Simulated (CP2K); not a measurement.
# NEXAFS of isocyanoethylene from linear-response TDDFT

Where do the core excitations of isocyanoethylene lie (C K and N K edges), and which settings decide that?

Method: linear-response TDDFT with core-valence separation, all-electron GAPW, in CP2K 2026.2.

This is a report of a sequence of runs, with most program output left out.

**1. Starting point**

Bond lengths: C1–N2 1.170 Å, N2–C3 1.468 Å, C3–C4 1.337 Å, C3–H5 1.084 Å, C4–H6 1.085 Å, C4–H7 1.086 Å. Angles: C1–N2–C3 179.5°, N2–C3–C4 120.6°, N2–C3–H5 118.1°, C4–C3–H5 121.3°, C3–C4–H6 120.9°, C3–C4–H7 121.1°, H6–C4–H7 118.0°.

**2. Relaxing the start structure**

The start structure is a rough guess, built from the bonding pattern.

Contents of run.inp:

```
&GLOBAL
  PROJECT mol
  RUN_TYPE GEO_OPT
  PRINT_LEVEL LOW
  PREFERRED_DIAG_LIBRARY SCALAPACK
&END GLOBAL
&MOTION
  &GEO_OPT
    OPTIMIZER BFGS
    MAX_ITER 60
    MAX_FORCE 6.0E-4
    MAX_DR 6.0E-3
    RMS_DR 3.0E-3
  &END GEO_OPT
&END MOTION
&FORCE_EVAL
  &DFT
    BASIS_SET_FILE_NAME BASIS_MOLOPT_UZH
    POTENTIAL_FILE_NAME POTENTIAL_UZH
    CHARGE 0
    &MGRID
      CUTOFF 320
      REL_CUTOFF 40
    &END MGRID
    &SCF
      EPS_SCF 1.0E-6
      MAX_SCF 60
    &END SCF
    &XC
      &XC_FUNCTIONAL PBE
      &END XC_FUNCTIONAL
    &END XC
  &END DFT
  &SUBSYS
    &CELL
      ABC 12 12 12
      PERIODIC XYZ
    &END CELL
    &TOPOLOGY
      &CENTER_COORDINATES
      &END CENTER_COORDINATES
    &END TOPOLOGY
    &COORD
      C     0.279900   -0.275200    2.517500
      N     0.209200    0.061800    1.398800
      C     0.124200    0.496700   -0.000300
      C    -0.224500   -0.365100   -0.961200
      H     0.351700    1.532200   -0.228000
      H    -0.288900   -0.049100   -1.996700
      H    -0.451700   -1.401300   -0.730100
    &END COORD
    &KIND C
      BASIS_SET TZV2P-MOLOPT-PBE-GTH-q4
      POTENTIAL GTH-PBE-q4
    &END KIND
    &KIND N
      BASIS_SET TZV2P-MOLOPT-PBE-GTH-q5
      POTENTIAL GTH-PBE-q5
    &END KIND
    &KIND H
      BASIS_SET TZV2P-MOLOPT-PBE-GTH-q1
      POTENTIAL GTH-PBE-q1
    &END KIND
  &END SUBSYS
&END FORCE_EVAL
```

Launch:

```console
$ OMP_NUM_THREADS=2 cp2k.psmp -i run.inp -o run.out
```

Run time: 3 min. Hardware: 2 threads of Arm Neoverse V2, shared host; peak memory 0.97 GiB; 5 min of CPU time.

The optimisation converged. Bond lengths (Å): C1–N2 1.186, N2–C3 1.381, C3–C4 1.338, C–H 1.088 to 1.090.

**3. C K edge, PBEh(45%), aug-cc-pVDZ**

One atom of each bonding pattern is excited: C1 (bonded to N), C3 (bonded to C, N and H) and C4 (bonded to C and 2 H).

Contents of run.inp:

```
&GLOBAL
  PROJECT mol
  RUN_TYPE ENERGY
  PRINT_LEVEL LOW
  PREFERRED_DIAG_LIBRARY SCALAPACK
&END GLOBAL
&FORCE_EVAL
  &DFT
    BASIS_SET_FILE_NAME EMSL_BASIS_SETS
    POTENTIAL_FILE_NAME POTENTIAL
    AUTO_BASIS RI_XAS MEDIUM
    CHARGE 0
    &MGRID
      CUTOFF 300
      REL_CUTOFF 50
      NGRIDS 5
    &END MGRID
    &QS
      METHOD GAPW
    &END QS
    &POISSON
      PERIODIC NONE
      PSOLVER WAVELET
    &END POISSON
    &SCF
      SCF_GUESS ATOMIC
      EPS_SCF 1.0E-07
      MAX_SCF 60
    &END SCF
    &XC
      &XC_FUNCTIONAL
        &HYB_GGA_XC_PBEH
          _BETA 0.45
        &END HYB_GGA_XC_PBEH
      &END XC_FUNCTIONAL
      &HF
        FRACTION 0.45
        &MEMORY
          MAX_MEMORY 4800
        &END MEMORY
      &END HF
    &END XC
    &XAS_TDP
      &DONOR_STATES
        DEFINE_EXCITED BY_INDEX
        ATOM_LIST 1 3 4
        STATE_TYPES 1s 1s 1s
        N_SEARCH 4
        LOCALIZE
      &END DONOR_STATES
      TAMM_DANCOFF T
      N_EXCITED 30
      GRID C 150 200
      &KERNEL
        RI_REGION 3
        &XC_FUNCTIONAL
          &HYB_GGA_XC_PBEH
            _BETA 0.45
          &END HYB_GGA_XC_PBEH
        &END XC_FUNCTIONAL
        &EXACT_EXCHANGE
          FRACTION 0.45
        &END EXACT_EXCHANGE
      &END KERNEL
    &END XAS_TDP
    &LOCALIZE
    &END LOCALIZE
  &END DFT
  &SUBSYS
    &CELL
      ABC 13 13 13
      PERIODIC NONE
    &END CELL
    &TOPOLOGY
      &CENTER_COORDINATES
      &END CENTER_COORDINATES
    &END TOPOLOGY
    &COORD
      C     0.267289   -0.170334    2.503658
      N     0.187877    0.087605    1.348457
      C     0.116097    0.455311    0.018789
      C    -0.217428   -0.394412   -0.960117
      H     0.355419    1.502843   -0.166935
      H    -0.255990   -0.044176   -1.989196
      H    -0.453262   -1.436836   -0.754655
    &END COORD
    &KIND C
      BASIS_SET aug-cc-pVDZ
      POTENTIAL ALL
    &END KIND
    &KIND N
      BASIS_SET aug-cc-pVDZ
      POTENTIAL ALL
    &END KIND
    &KIND H
      BASIS_SET aug-cc-pVDZ
      POTENTIAL ALL
    &END KIND
  &END SUBSYS
&END FORCE_EVAL
```

Elapsed: 52 s, on 2 threads; peak memory 1.4 GiB; 86 s of CPU time.

119 basis functions. The leading line of an atom is its first one with 35 % of the strongest within 2.5 eV of its lowest line over the strength cut. The first lines with a strength over 0.0015, states within 0.01 eV together:

```csv
atom,energy (eV),states,"strength, one atom"
C1 (bonded to N),281.29,1,0.0651
,281.73,1,0.0709
,286.37,1,0.0030
,286.67,1,0.0020
,287.31,1,0.0071
,287.57,1,0.0031
,287.77,1,0.0030
"C3 (bonded to C, N and H)",282.20,1,0.0483
,285.61,1,0.0095
,286.68,1,0.0016
,286.90,1,0.0122
,287.05,1,0.0066
,287.30,1,0.0068
,287.72,1,0.0060
C4 (bonded to C and 2 H),280.68,1,0.0510
,284.56,1,0.0067
,285.05,1,0.0168
,285.78,1,0.0073
,286.17,1,0.0069
,286.73,1,0.0034
,287.08,1,0.0024
```

On this uncorrected scale the thresholds (GW2X ionisation energy less its shift, from the run below) lie at C1 287.5, C3 288.2 and C4 286.9 eV; lines above them are discretised continuum.

Broadened with Gaussians of full width 0.5 eV, alike atoms added (oscillator strength per eV; rows of zeros left out):

```
E (eV)    sum     C1     C3     C4
280.00  0.001  0.000  0.000  0.001
280.25  0.013  0.000  0.000  0.013
280.50  0.068  0.000  0.000  0.068
280.75  0.095  0.005  0.000  0.090
281.00  0.080  0.050  0.000  0.030
281.25  0.133  0.130  0.000  0.003
281.50  0.149  0.149  0.000  0.000
281.75  0.154  0.143  0.010  0.000
282.00  0.119  0.060  0.059  0.000
282.25  0.094  0.007  0.087  0.000
282.50  0.033  0.000  0.033  0.000
282.75  0.003  0.000  0.003  0.000
284.25  0.004  0.000  0.000  0.004
284.50  0.013  0.000  0.000  0.013
284.75  0.020  0.000  0.000  0.020
285.00  0.032  0.000  0.000  0.032
285.25  0.025  0.000  0.004  0.021
285.50  0.025  0.000  0.015  0.010
285.75  0.031  0.000  0.014  0.016
286.00  0.025  0.002  0.003  0.019
286.25  0.022  0.006  0.001  0.015
286.50  0.023  0.008  0.006  0.009
286.75  0.042  0.006  0.026  0.010
287.00  0.062  0.007  0.038  0.016
287.25  0.065  0.015  0.028  0.022
287.50  0.052  0.017  0.020  0.015
287.75  0.056  0.011  0.027  0.017
288.00  0.050  0.005  0.026  0.019
288.25  0.040  0.005  0.025  0.010
288.50  0.039  0.008  0.026  0.005
288.75  0.036  0.009  0.023  0.004
289.00  0.028  0.009  0.016  0.002
289.25  0.026  0.007  0.017  0.001
289.50  0.025  0.010  0.012  0.003
289.75  0.023  0.013  0.008  0.002
290.00  0.017  0.008  0.006  0.003
290.25  0.011  0.003  0.005  0.003
290.50  0.017  0.005  0.008  0.004
290.75  0.035  0.018  0.012  0.005
291.00  0.029  0.021  0.006  0.002
291.25  0.013  0.007  0.004  0.001
291.50  0.013  0.001  0.007  0.005
291.75  0.020  0.003  0.005  0.012
292.00  0.030  0.008  0.009  0.013
292.25  0.033  0.006  0.023  0.004
292.50  0.022  0.003  0.018  0.001
292.75  0.026  0.006  0.012  0.008
293.00  0.063  0.008  0.022  0.034
293.25  0.073  0.006  0.019  0.049
293.50  0.048  0.008  0.020  0.020
293.75  0.055  0.010  0.041  0.004
294.00  0.044  0.007  0.029  0.008
```

**4. GW2X correction, C K edge**

Changed: GW2X switched on. The orbitals of the earlier run with this functional and basis are copied in, so most of the SCF is skipped.

run.inp: that of step 3 with these lines changed.

```diff
@@ -25,3 +25,3 @@
     &SCF
-      SCF_GUESS ATOMIC
+      SCF_GUESS RESTART
       EPS_SCF 1.0E-07
@@ -64,2 +64,4 @@
       &END KERNEL
+      &GW2X
+      &END GW2X
     &END XAS_TDP
```

Run time: 20 s. Hardware: 2 threads; peak memory 1.3 GiB.

The closing ENERGY line (-169.748 Ha) differs from the SCF total energy (-170.618 Ha); it is printed after the GW2X step and isn't used here.

Against PBEh(45%) in aug-cc-pVDZ, the leading lines move by +7.21 eV (C1, to 288.50), +6.04 eV (C3, to 288.24) and +6.05 eV (C4, to 286.73).

```csv
atom,GW2X shift (eV),core ionisation energy (eV),leading line (eV),term value (eV)
C1,7.21,294.70,288.50,6.20
C3,6.05,294.26,288.24,6.02
C4,6.05,292.90,286.73,6.17
```

**5. N K edge, PBEh(45%), aug-cc-pVDZ**

One atom of each bonding pattern is excited: N2 (bonded to 2 C).

run.inp: that of step 4 with these lines changed.

```diff
@@ -45,4 +45,4 @@
         DEFINE_EXCITED BY_INDEX
-        ATOM_LIST 1 3 4
-        STATE_TYPES 1s 1s 1s
+        ATOM_LIST 2
+        STATE_TYPES 1s
         N_SEARCH 4
@@ -52,3 +52,3 @@
       N_EXCITED 30
-      GRID C 150 200
+      GRID N 150 200
       &KERNEL
@@ -64,4 +64,2 @@
       &END KERNEL
-      &GW2X
-      &END GW2X
     &END XAS_TDP
```

The job ended after 11 s (2 threads; peak memory 1.3 GiB).

119 basis functions. The leading line of an atom is its first one with 35 % of the strongest within 2.5 eV of its lowest line over the strength cut. The first lines with a strength over 0.0015, states within 0.01 eV together:

| atom | energy (eV) | states | strength, one atom |
| --- | --- | --- | --- |
| N2 (bonded to 2 C) | 396.80 | 1 | 0.0231 |
|  | 397.06 | 1 | 0.0400 |
|  | 399.30 | 1 | 0.0253 |
|  | 401.74 | 2 | 0.0102 |
|  | 402.65 | 1 | 0.0023 |
|  | 402.85 | 1 | 0.0032 |
|  | 403.31 | 1 | 0.0019 |

On this uncorrected scale the thresholds (GW2X ionisation energy less its shift, from the run below) lie at N2 401.9 eV; lines above them are discretised continuum.

Broadened with Gaussians of full width 0.5 eV, alike atoms added (oscillator strength per eV; rows of zeros left out):

| E (eV) | sum |
| --- | --- |
| 396.25 | 0.001 |
| 396.50 | 0.018 |
| 396.75 | 0.067 |
| 397.00 | 0.100 |
| 397.25 | 0.056 |
| 397.50 | 0.009 |
| 398.75 | 0.002 |
| 399.00 | 0.017 |
| 399.25 | 0.046 |
| 399.50 | 0.031 |
| 399.75 | 0.005 |
| 400.00 | 0.001 |
| 400.25 | 0.002 |
| 400.50 | 0.001 |
| 401.00 | 0.001 |
| 401.25 | 0.003 |
| 401.50 | 0.011 |
| 401.75 | 0.019 |
| 402.00 | 0.009 |
| 402.25 | 0.002 |
| 402.50 | 0.005 |
| 402.75 | 0.010 |
| 403.00 | 0.007 |
| 403.25 | 0.005 |
| 403.50 | 0.005 |
| 403.75 | 0.008 |
| 404.00 | 0.007 |
| 404.25 | 0.004 |
| 404.50 | 0.009 |
| 404.75 | 0.011 |
| 405.00 | 0.011 |
| 405.25 | 0.013 |
| 405.50 | 0.005 |
| 405.75 | 0.002 |
| 406.00 | 0.002 |
| 406.25 | 0.001 |
| 407.75 | 0.002 |
| 408.00 | 0.009 |
| 408.25 | 0.011 |
| 408.50 | 0.004 |
| 408.75 | 0.001 |
| 409.00 | 0.001 |

**6. GW2X correction, N K edge**

Changed: GW2X switched on. The orbitals of the earlier run with this functional and basis are copied in, so most of the SCF is skipped.

run.inp: that of step 5 with these lines changed.

```diff
@@ -64,2 +64,4 @@
       &END KERNEL
+      &GW2X
+      &END GW2X
     &END XAS_TDP
```

Elapsed: 12 s, on 2 threads; peak memory 1.3 GiB.

The closing ENERGY line (-169.748 Ha) differs from the SCF total energy (-170.618 Ha); it is printed after the GW2X step and isn't used here.

Against PBEh(45%) in aug-cc-pVDZ, the leading line moves by +5.13 eV, to 401.93 eV.

```
atom  GW2X shift (eV)  core ionisation energy (eV)  leading line (eV)  term value (eV)
  N2             5.12                       406.99             401.93             5.06
```

**7. Another functional, C K edge**

Changed: functional from PBEh(45%) to PBE0.

run.inp: that of step 3 with these lines changed.

```diff
@@ -32,3 +32,2 @@
         &HYB_GGA_XC_PBEH
-          _BETA 0.45
         &END HYB_GGA_XC_PBEH
@@ -36,3 +35,3 @@
       &HF
-        FRACTION 0.45
+        FRACTION 0.25
         &MEMORY
@@ -57,3 +56,2 @@
           &HYB_GGA_XC_PBEH
-            _BETA 0.45
           &END HYB_GGA_XC_PBEH
@@ -61,3 +59,3 @@
         &EXACT_EXCHANGE
-          FRACTION 0.45
+          FRACTION 0.25
         &END EXACT_EXCHANGE
```

The job ended after 50 s (2 threads; peak memory 1.3 GiB; 82 s of CPU time).

Against PBEh(45%) in aug-cc-pVDZ, the leading lines move by -5.35 eV (C1, to 275.94), -5.57 eV (C3, to 276.63) and -5.49 eV (C4, to 275.19); the strength of C1's goes from 0.0651 to 0.0459. The next line of C1 over the strength cut lies 0.78 eV higher, against 0.44.

**8. Another functional, N K edge**

Changed: functional from PBEh(45%) to BHandHLYP.

run.inp: that of step 5 with these lines changed.

```diff
@@ -25,3 +25,3 @@
     &SCF
-      SCF_GUESS RESTART
+      SCF_GUESS ATOMIC
       EPS_SCF 1.0E-07
@@ -31,8 +31,7 @@
       &XC_FUNCTIONAL
-        &HYB_GGA_XC_PBEH
-          _BETA 0.45
-        &END HYB_GGA_XC_PBEH
+        &HYB_GGA_XC_BHANDHLYP
+        &END HYB_GGA_XC_BHANDHLYP
       &END XC_FUNCTIONAL
       &HF
-        FRACTION 0.45
+        FRACTION 0.5
         &MEMORY
@@ -56,8 +55,7 @@
         &XC_FUNCTIONAL
-          &HYB_GGA_XC_PBEH
-            _BETA 0.45
-          &END HYB_GGA_XC_PBEH
+          &HYB_GGA_XC_BHANDHLYP
+          &END HYB_GGA_XC_BHANDHLYP
         &END XC_FUNCTIONAL
         &EXACT_EXCHANGE
-          FRACTION 0.45
+          FRACTION 0.5
         &END EXACT_EXCHANGE
```

Run time: 44 s. Hardware: 2 threads; peak memory 1.3 GiB.

Against PBEh(45%) in aug-cc-pVDZ, the leading line moves by +2.35 eV, to 399.15 eV; the strength of N2's goes from 0.0231 to 0.0283. The next line of N2 over the strength cut lies 0.14 eV higher, against 0.26.

**9. GW2X on another functional, C K edge**

Changed: functional from PBEh(45%) to PBE0 and GW2X switched on. The orbitals of the earlier run with this functional and basis are copied in, so most of the SCF is skipped.

run.inp: that of step 3 with these lines changed.

```diff
@@ -25,3 +25,3 @@
     &SCF
-      SCF_GUESS ATOMIC
+      SCF_GUESS RESTART
       EPS_SCF 1.0E-07
@@ -32,3 +32,2 @@
         &HYB_GGA_XC_PBEH
-          _BETA 0.45
         &END HYB_GGA_XC_PBEH
@@ -36,3 +35,3 @@
       &HF
-        FRACTION 0.45
+        FRACTION 0.25
         &MEMORY
@@ -57,3 +56,2 @@
           &HYB_GGA_XC_PBEH
-            _BETA 0.45
           &END HYB_GGA_XC_PBEH
@@ -61,5 +59,7 @@
         &EXACT_EXCHANGE
-          FRACTION 0.45
+          FRACTION 0.25
         &END EXACT_EXCHANGE
       &END KERNEL
+      &GW2X
+      &END GW2X
     &END XAS_TDP
```

It took 20 s on 2 threads; peak memory 1.3 GiB; 33 s of CPU time.

The closing ENERGY line (-169.740 Ha) differs from the SCF total energy (-170.608 Ha); it is printed after the GW2X step and isn't used here.

Against PBEh(45%) in aug-cc-pVDZ, the leading lines move by +8.97 eV (C1, to 290.26), +7.68 eV (C3, to 289.88) and +7.73 eV (C4, to 288.41). The next line of C1 over the strength cut lies 0.78 eV higher, against 0.44.

| atom | GW2X shift (eV) | core ionisation energy (eV) | leading line (eV) | term value (eV) |
| --- | --- | --- | --- | --- |
| C1 | 14.31 | 294.30 | 290.26 | 4.04 |
| C3 | 13.24 | 294.05 | 289.88 | 4.17 |
| C4 | 13.22 | 292.70 | 288.41 | 4.29 |

**10. Another basis, N K edge**

Changed: basis from aug-cc-pVDZ to 6-311G**.

run.inp: that of step 5 with these lines changed.

```diff
@@ -25,3 +25,3 @@
     &SCF
-      SCF_GUESS RESTART
+      SCF_GUESS ATOMIC
       EPS_SCF 1.0E-07
@@ -87,3 +87,3 @@
     &KIND C
-      BASIS_SET aug-cc-pVDZ
+      BASIS_SET 6-311G**
       POTENTIAL ALL
@@ -91,3 +91,3 @@
     &KIND N
-      BASIS_SET aug-cc-pVDZ
+      BASIS_SET 6-311G**
       POTENTIAL ALL
@@ -95,3 +95,3 @@
     &KIND H
-      BASIS_SET aug-cc-pVDZ
+      BASIS_SET 6-311G**
       POTENTIAL ALL
```

Elapsed: 36 s, on 2 threads; peak memory 1.2 GiB.

Against PBEh(45%) in aug-cc-pVDZ, the leading line moves by -0.36 eV, to 396.44 eV.

| atom | energy (eV) | states | strength, one atom |
| --- | --- | --- | --- |
| N2 (bonded to 2 C) | 396.44 | 1 | 0.0234 |
|  | 396.69 | 1 | 0.0410 |
|  | 399.07 | 1 | 0.0286 |
|  | 401.19 | 1 | 0.0070 |

**11. Another basis, C K edge**

Changed: basis from aug-cc-pVDZ to pc-2.

run.inp: that of step 3 with these lines changed.

```diff
@@ -87,3 +87,3 @@
     &KIND C
-      BASIS_SET aug-cc-pVDZ
+      BASIS_SET pc-2
       POTENTIAL ALL
@@ -91,3 +91,3 @@
     &KIND N
-      BASIS_SET aug-cc-pVDZ
+      BASIS_SET pc-2
       POTENTIAL ALL
@@ -95,3 +95,3 @@
     &KIND H
-      BASIS_SET aug-cc-pVDZ
+      BASIS_SET pc-2
       POTENTIAL ALL
```

Wall time 59 s (2 threads); peak memory 1.6 GiB.

Against PBEh(45%) in aug-cc-pVDZ, the leading lines move by -0.28 eV (C1, to 281.01), -0.31 eV (C3, to 281.89) and -0.33 eV (C4, to 280.35); the strength of C1's goes from 0.0651 to 0.0691.

```csv
atom,energy (eV),states,"strength, one atom"
C1 (bonded to N),281.01,1,0.0691
,281.47,1,0.0750
,286.20,1,0.0043
,287.33,1,0.0021
"C3 (bonded to C, N and H)",281.89,1,0.0511
,285.43,1,0.0104
,286.63,1,0.0135
,286.86,1,0.0098
C4 (bonded to C and 2 H),280.35,1,0.0537
,284.52,1,0.0098
,284.98,1,0.0227
,285.73,1,0.0124
```

**12. The C K edge level by level**

```
           level  exact exchange (%)  C1 (eV)  C3 (eV)  C4 (eV)
            PBE0                  25   275.94   276.63   275.19
       PBEh(45%)                  45   281.29   282.20   280.68
     PBE0 + GW2X                  25   290.26   289.88   288.41
PBEh(45%) + GW2X                  45   288.50   288.24   286.73
```

Leading lines.

**13. The N K edge level by level**

```
           level  exact exchange (%)  N2 (eV)
       PBEh(45%)                  45   396.80
       BHandHLYP                  50   399.15
PBEh(45%) + GW2X                  45   401.93
```

Leading lines.

**14. What came out**

```yaml
c_1s_ionisation_energy_pbeh_45_gw2x: C1 294.70, C3 294.26 and C4 292.90 eV
n_1s_ionisation_energy_pbeh_45_gw2x: N2 406.99 eV
c_k_edge_leading_lines_pbeh_45_gw2x: C1 288.50 eV, C3 288.24 eV and C4 286.73 eV
n_k_edge_leading_lines_pbeh_45_gw2x: N2 401.93 eV
```

With GW2X the ionisation energy of C1 follows the functional less (294.30 and 294.70 eV) than the term value does (4.04 and 6.20 eV). At the C K edge the leading line of C1 moves from 275.9 eV (PBE0) to 281.3 eV (PBEh(45%)); with GW2X it lies at 290.3 eV (PBE0) and 288.5 eV (PBEh(45%)). At PBEh(45%) + GW2X the leading lines run from C4 (bonded to C and 2 H) to C1 (bonded to N) over 1.77 eV. At the N K edge the leading line of N2 moves from 396.8 eV (PBEh(45%)) to 399.1 eV (BHandHLYP); with GW2X it lies at 401.9 eV (PBEh(45%)). Lines are vertical, at one geometry, with no vibrational structure. GW2X ionisation energies and lines can be off by 1 to 2 eV either way, and a good line position may hide errors that cancel. These values hold no scalar relativity, about 0.1 eV for C 1s. Rydberg lines, and the discretised continuum above threshold, depend on the basis and the box.

[Logs are printed without paths, hosts, clocks, repeated set-up lines and the standing remarks that a program may print on its own settings, such as how far it seeks lower states.]

[Hosts, paths, dates, database ids (printed as entryN), source tags and the programs' standing remarks are cut or masked in the printed files.]
